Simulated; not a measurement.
# Simulated STM of Ni(100)-(2x1)-Se, hollow site, part 3 of 3

What would an STM show on Ni(100)-(2x1)-Se, hollow site at several biases?

Plane-wave DFT, PBE-D3(BJ), built-in PAW (the session's first sound run).

So far, work function, upper face (eV): step 2 (relaxing the slab) 4.26; step 3 (band densities for the images) 4.25.

## Step 4: A changed input

Level of this step: plane-wave DFT, PBE-D3(BJ), built-in PAW; Tersoff-Hamann images.

A run with a changed input: it repeats the earlier run that gave the images with kpoints.mp_grid.grid from [12, 24, 1] to [3, 6, 1]; its output block differs too.

Contents of input.yaml:

```yaml
crystal:
  lattice:
    - [4.9780317396, 0.0, 0.0]
    - [0.0, 2.4890158698, 0.0]
    - [0.0, 0.0, 24.0390179078]
  atoms:
    - { symbol: Ni, position: [0.25, 0.5, 0.3535918161], spin: 0.7 }
    - { symbol: Ni, position: [0.75, 0.5, 0.3535918161], spin: 0.7 }
    - { symbol: Ni, position: [0.0, 0.0, 0.4268061216], spin: 0.7 }
    - { symbol: Ni, position: [0.5, 0.0, 0.4268061216], spin: 0.7 }
    - { symbol: Ni, position: [0.25, 0.5, 0.4980824861], spin: 0.7 }
    - { symbol: Ni, position: [0.75, 0.5, 0.4993211649], spin: 0.7 }
    - { symbol: Ni, position: [-0.0067588745, 0.0, 0.5713565569], spin: 0.7 }
    - { symbol: Ni, position: [0.5067588745, 0.0, 0.5713565569], spin: 0.7 }
    - { symbol: Se, position: [0.25, 0.5, 0.6379966402] }
magnetization:
  spin_polarized: true
kpoints:
  mp_grid: { grid: [3, 6, 1] }
hamiltonian:
  xc: pbe
  dispersion: d3bj
scf:
  occupations: { method: fermi_dirac, width: 0.05 }
  convergence: { dr2_threshold: 1.0e-09 }
  n_extra_bands: 20
efield:
  axis: 3
  dipole_correction: true
  ramp_position: 0.97
  ramp_width: 0.06
output:
  band_densities: [{ e_range: [-0.7, 0] }, { e_range: [0, 0.7] }]
  write_potential: true
  write_density: true
  volumetric_format: npy
```

Started as:

```console
dft run input.yaml --threads 4 --pin off --max-ram 6144MiB --backend cpu --events-out ev --progress --plain --runs-dir out
```

Numbers of over 12 decimals in the logs are rounded to 6 here.

Output:

```text
[...]
Crystal: 9 atoms, lattice volume = 297.853 Å³
Basis set: ecut = 420 eV, 5829 PW (Γ)
Bands: 100, of which v1, the nominal top of the filled ones, is band 80 counted from 1 (79 counted from 0)
Symmetry: 4 space group operations
k-points: 8 of 18
[...]
Starting moments: Σ|m| = 5.6 μB on 8 of 9 sites
[...]
SCF iter   1: F=—  HF=-52179.454521 eV  |F-HF|=—  |Δ(HF+E_count)|=         —  Δρ=2.05e-2 (↑2.05e-2 ↓2.03e-2)  dr2=1.73e1  dr2_m=5.37e-1  M=5.109 μB ∫|m|=5.432 μB  β_m=1.00  ethr=3.10e-3  p=0.000 e·Å  D=3.16e-7 V/Å  ΔV_dip=-0.00 eV  dr2_dipole=2.11e0  V_vac-E_F(+/−)=6.92/6.92 eV  ⟨swp⟩=10.4  Hψ=8242  notcnv=0  defer=63
[...]
SCF iter  19: F=-52187.989344 eV  HF=-52187.989344 eV  |F-HF|=8.88e-10  |Δ(HF+E_count)|=  1.46e-11  Δρ=2.26e-7 (↑6.11e-8 ↓2.26e-7)  dr2=5.26e-10  dr2_m=3.04e-11  M=4.143 μB ∫|m|=4.864 μB  ethr=1.00e-12  p=0.049 e·Å  D=2.99e-2 V/Å  ΔV_dip=-0.72 eV  dr2_dipole=8.71e-11  V_vac-E_F(+/−)=4.16/4.88 eV  ⟨swp⟩=13.4  Hψ=6743  notcnv=0
SCF 1 converged in 19 iterations: F = -52187.989344 eV  dr2 = 5.26e-10
[...]
SCF converged after 19 iterations
Magnetization: 4.1432 μB (82.0716 up, 77.9284 down)
Absolute magnetization: 4.8688 μB (∫|ρ↑−ρ↓|, with the PAW one-centre terms)
[...]
Per-site moments (μB) at R_I (Å): [(0.789200, 1.026719), (0.741877, 1.026719), (0.676860, 1.013222), (0.676860, 1.013222), (0.626540, 1.013222), (0.453472, 1.011562), (0.243786, 0.989034), (0.243786, 0.989034), (-0.000868364, 0.989034)]
Free energy (F): -52187.989344 eV
[...]
Internal energy: -52187.904064 eV  (E = F + TS)
E sigma→0 (E₀):  -52187.946704 eV
Entropy (-TS):   -0.085280 eV (-9.476 meV/atom)
Fermi energy:    3.242250 eV
Dipole field:    D = 0.029902 V/Å  (p = 0.049220 e·Å, saw-weighted, corrected)
Work function:   Φ+ = 4.1603 eV   Φ− = 4.8791 eV
[...]
--- Band table (eV; the first three rows and the last of 16) ---
  k-point 0 ↑: bands = [... 76 lower, 2.5857, 2.5886, 2.6348, 2.6607, 2.7118, 2.7766, 2.8091, 3.4298, ... 16 higher]
  k-point 1 ↑: bands = [... 76 lower, 2.4632, 2.6060, 2.6619, 2.7028, 2.7778, 3.0839, 3.3844, 4.5231, ... 16 higher]
  k-point 2 ↑: bands = [... 76 lower, 2.6419, 2.6989, 2.7266, 2.7796, 2.8024, 3.2208, 3.3245, 4.8231, ... 16 higher]
  k-point 7 ↓: bands = [... 76 lower, 3.4022, 3.4404, 3.5456, 3.7161, 3.9888, 4.9935, 5.2370, 5.4754, ... 16 higher]
--- Band densities, each state counted as filled ---
  window                                       electrons  max residual (eV)  cut levels
  e_range: [-0.7, 0]                 5.166667 + 8.611111             3.9e-6           0
  e_range: [0, 0.7]                  1.444444 + 4.888889             4.6e-4           0
```

Elapsed: 37 s, on 4 threads of Arm Neoverse V1, shared host; peak memory 1.2 GiB; 2.4 min of CPU time.

```tsv
quantity	this run	earlier run	difference
work function, upper face (eV)	4.160	4.253	-0.093
work function, lower face (eV)	4.879	4.906	-0.027
dipole along the normal (e·Å)	0.04922	0.04469	0.0045
total moment (μB)	4.143	4.772	-0.63
decay constant at -0.7 V (Å⁻¹)	1.233	1.228	0.0053
decay constant at +0.7 V (Å⁻¹)	1.164	1.163	0.0013
```

What moves beyond 0.01 in its unit (for the dipole 0.5 % and 5e-5 e·Å): total moment (-0.629 μB), dipole along the normal (+0.00453 e·Å), work function, upper face (-0.0931 eV) and work function, lower face (-0.0269 eV).

The change shows in the results, which are not taken further.

## Step 5: The same run with other settings

An input spoilt on purpose, to show how the run answers: it repeats the earlier run that gave the images with scf.occupations from method: fermi_dirac, width: 0.05 to method: fixed, and scf.max_iter set to 80; its output block differs too.

input.yaml, as its differences from that of step 4:

```diff
@@ -18,3 +18,3 @@
 kpoints:
-  mp_grid: { grid: [3, 6, 1] }
+  mp_grid: { grid: [12, 24, 1] }
 hamiltonian:
@@ -23,5 +23,6 @@
 scf:
-  occupations: { method: fermi_dirac, width: 0.05 }
+  occupations: { method: fixed }
   convergence: { dr2_threshold: 1.0e-09 }
   n_extra_bands: 20
+  max_iter: 80
 efield:
```

Output:

```text
Error: inconsistent input (scf.occupations.method, magnetization): a σ = 0 step fill (method: fixed, or a smearing width below the step floor) with no hard lock on the total moment puts the same N_el/2 bands in each spin channel, which gives a total moment of zero, but the starting moments sum to +5.6000 μB; make the starting moments (crystal.atoms[].spin / magnetization.per_species / magnetization.initial_magnetization) sum to zero, or set magnetization.spin_locking.lock_magnetization: hard with an even integer magnetization.initial_magnetization, or use a smearing method with a finite width, such as fermi_dirac
```

Elapsed: 0.06 s, on 4 threads; peak memory 0.08 GiB.

The input was rejected at the start.

The program's message: “Error: inconsistent input (scf.occupations.method, magnetization): a σ = 0 step fill (method: fixed, or a smearing width below the step floor) with no hard lock on the total moment puts the same N_el/ …”

The fault put into the input: fixed occupations, which need whole filled bands.

## Step 6: Outcome

```json
{
  "work function": "4.25 eV",
  "filled states, sample bias -0.2 V, setpoint the mean density at 2.5 Å": "corrugation 1.1 Å, highest over Se",
  "filled states, sample bias -0.2 V, setpoint the mean density at 4 Å": "corrugation 0.47 Å, highest 1.1 Å off the nearest upper atom (Se)",
  "filled states, sample bias -0.7 V, setpoint the mean density at 2.5 Å": "corrugation 1.1 Å, highest over Se",
  "filled states, sample bias -0.7 V, setpoint the mean density at 4 Å": "corrugation 0.50 Å, highest 1.2 Å off the nearest upper atom (Se)",
  "filled states, sample bias -1.5 V, setpoint the mean density at 2.5 Å": "corrugation 1.1 Å, highest over Se",
  "filled states, sample bias -1.5 V, setpoint the mean density at 4 Å": "corrugation 0.60 Å, highest over Se",
  "empty states, sample bias +0.2 V, setpoint the mean density at 4 Å": "corrugation 0.54 Å, highest over Se",
  "empty states, sample bias +0.7 V, setpoint the mean density at 4 Å": "corrugation 0.58 Å, highest over Se",
  "empty states, sample bias +1.5 V, setpoint the mean density at 4 Å": "corrugation 0.57 Å, highest over Se"
}
```

The bright spots lie over Se or, by bias and height, over a site between the upper atoms in the filled states and over Se in the empty states, with corrugations from 0.47 to 1.1 Å. Between 3 and 5 Å the density falls as exp(−2κz) with κ from 1.10 to 1.26 Å⁻¹, so the current drops by a factor of 9.0 to 12 per ångström. A spin-polarised tip changes the corrugation; over all biases run the largest change is from 1.1 to 1.2 Å. The Tersoff-Hamann model takes an s-wave tip and leaves out forces between tip and sample. Images nearer than 3 Å are at the edge of what it can describe. The in-plane cell was held at the value typed in, not relaxed. The magnetic order is the one reached from the typed start; other orders were not compared. Spin-orbit coupling is left out.

[Logs are printed without paths, hosts, clocks, repeated set-up lines and the standing remarks that a program may print on its own settings, such as how far it seeks lower states.]

[Hosts, paths, dates, database ids (printed as entryN), source tags and the programs' standing remarks are cut or masked in the printed files.]
